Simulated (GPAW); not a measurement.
# Li chain with one Cl atom in line: current against bias, fitted and tested on a withheld row

System: Li chain with one Cl atom in line, 12 Li and 1 Cl in the cell. Cell as run: a = 9.000, b = 9.000, c = 36.948 Å, angles 90.0, 90.0, 90.0°, 13 atoms. From the study “Geometry or basis: what sets the conductance of a Li chain with one Cl atom in line”.

Method: GPAW LCAO, PAW setups; relaxation of the junction within the symmetry of its start, lead ends held; GPAW LCAO, PAW setups; Landauer transmission from Green's functions with principal layers (ASE), zero bias (GPAW 26.7.0). Settings shared by all rows: DZP basis, PBE, grid spacing 0.2 Å, smearing width 0.1 eV, energies (-2, 2, 0.025) eV, broadening 0.0001 eV, 1×1×2 SCF mesh, 13 k-points along the leads, period 8.85 Å, temperature 300 K. The leads kept an estimated spacing and the cell its length, so the junction may be under some tension or compression. The geometry comes from the orbital basis, which tends to overbind, and kept the symmetry of the start, so a structure of lower symmetry may lie lower. The run had no spin polarisation, so a magnetic state, which chains and small molecules with open shells often have, wasn't tested. The currents use the zero-bias T(E) throughout, which holds only while the bias is small against the distance to the nearest feature.

Current through one cell, from the zero-bias transmission. not self-consistent under bias; the bias window is split evenly.

Results; the value marked ? is withheld:

```tsv
bias (V)	current (μA)
0.1	0.0381
0.2	0.0759
0.5	0.1851
1	0.3432
1.5	?
2	0.5561
```

Fit the rows given and predict the current at bias = 1.5 V.

**Law.** With a transmission fixed at zero bias and a window split evenly, the current is odd in the bias: the first term is the conductance and the next ones follow the change of the transmission across the window. In symbols, I = c1 V + c3 V³ + c5 V⁵, with current in μA.

**Fit.** Least squares on 5 rows gives c1 = 0.380448, c3 = -0.04115 and c5 = 0.0038877.

```tsv
bias (V)	computed	fit	computed − fit
0.1	0.0381	0.03800	0.00010
0.2	0.0759	0.07576	0.00014
0.5	0.1851	0.18520	-0.00010
1	0.3432	0.34319	0.00001
2	0.5561	0.55610	0.00000
```

In this fit the linear term is a conductance of 0.00491 G₀ (G₀ = 77.48 μS).

**Prediction.** At bias = 1.5 V the law predicts 0.46131 μA. The computed value is 0.4611 μA, 0.00021 below the prediction (under 0.1 % of it). The row lies between fitted rows, so this is an interpolation. The miss is 2.4 times the rms residual of the fit, 0.00009.

Measured cost: 37 s on 1 thread of Arm Neoverse V1, shared host (GPAW, transmission, PBE, LCAO, Li12Cl, 13 atoms, k-mesh 1×1×2, basis dzp, transverse mesh 1×1).

[Logs are printed without paths, hosts, clocks, repeated set-up lines and the standing remarks that a program may print on its own settings, such as how far it seeks lower states.]

[Hosts, paths, dates, database ids (printed as entryN), source tags and the programs' standing remarks are cut or masked in the printed files.]
